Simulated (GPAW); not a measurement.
Entries from a set of simulations; values are calculated unless marked as measured.

```
A 8-layer slab of Mo(100): work function by functional and basis
1.0
     3.15000    0.00000    0.00000
     0.00000    3.15000    0.00000
     0.00000    0.00000   25.02500
Mo
8
Direct
  0.50000 0.50000 0.27972
  0.00000 0.00000 0.34266
  0.50000 0.50000 0.40559
  0.00000 0.00000 0.46853
  0.50000 0.50000 0.53295
  0.00000 0.00000 0.59473
  0.50000 0.50000 0.66061
  0.00000 0.00000 0.71600
# method: GPAW, PAW setups; slab in vacuum (and 2 further levels or steps)
# program: GPAW 26.7.0
# settings of one run: mode pw, cutoff 400 eV, PBE, k mesh (10, 10), fermi-dirac smearing, smearing width 0.1 eV, nbands 160, dipole on, probe 4.8 Å
# cost: 10 runs, 2.7 h in all on 1 thread of Intel Xeon 6975P-C (Granite Rapids), shared host (the runs of this entry)
# notes: The in-plane lattice was kept as typed, which isn’t the functional’s own and leaves some strain; spin-orbit coupling and temperature are left out.
# work function, upper and lower face: 3.849 and 3.902 eV
# dipole along the normal: 0.00289 e Å
```

[Logs are printed without paths, hosts, clocks, repeated set-up lines and the standing remarks that a program may print on its own settings, such as how far it seeks lower states.]

[Hosts, paths, dates, database ids (printed as entryN), source tags and the programs' standing remarks are cut or masked in the printed files.]
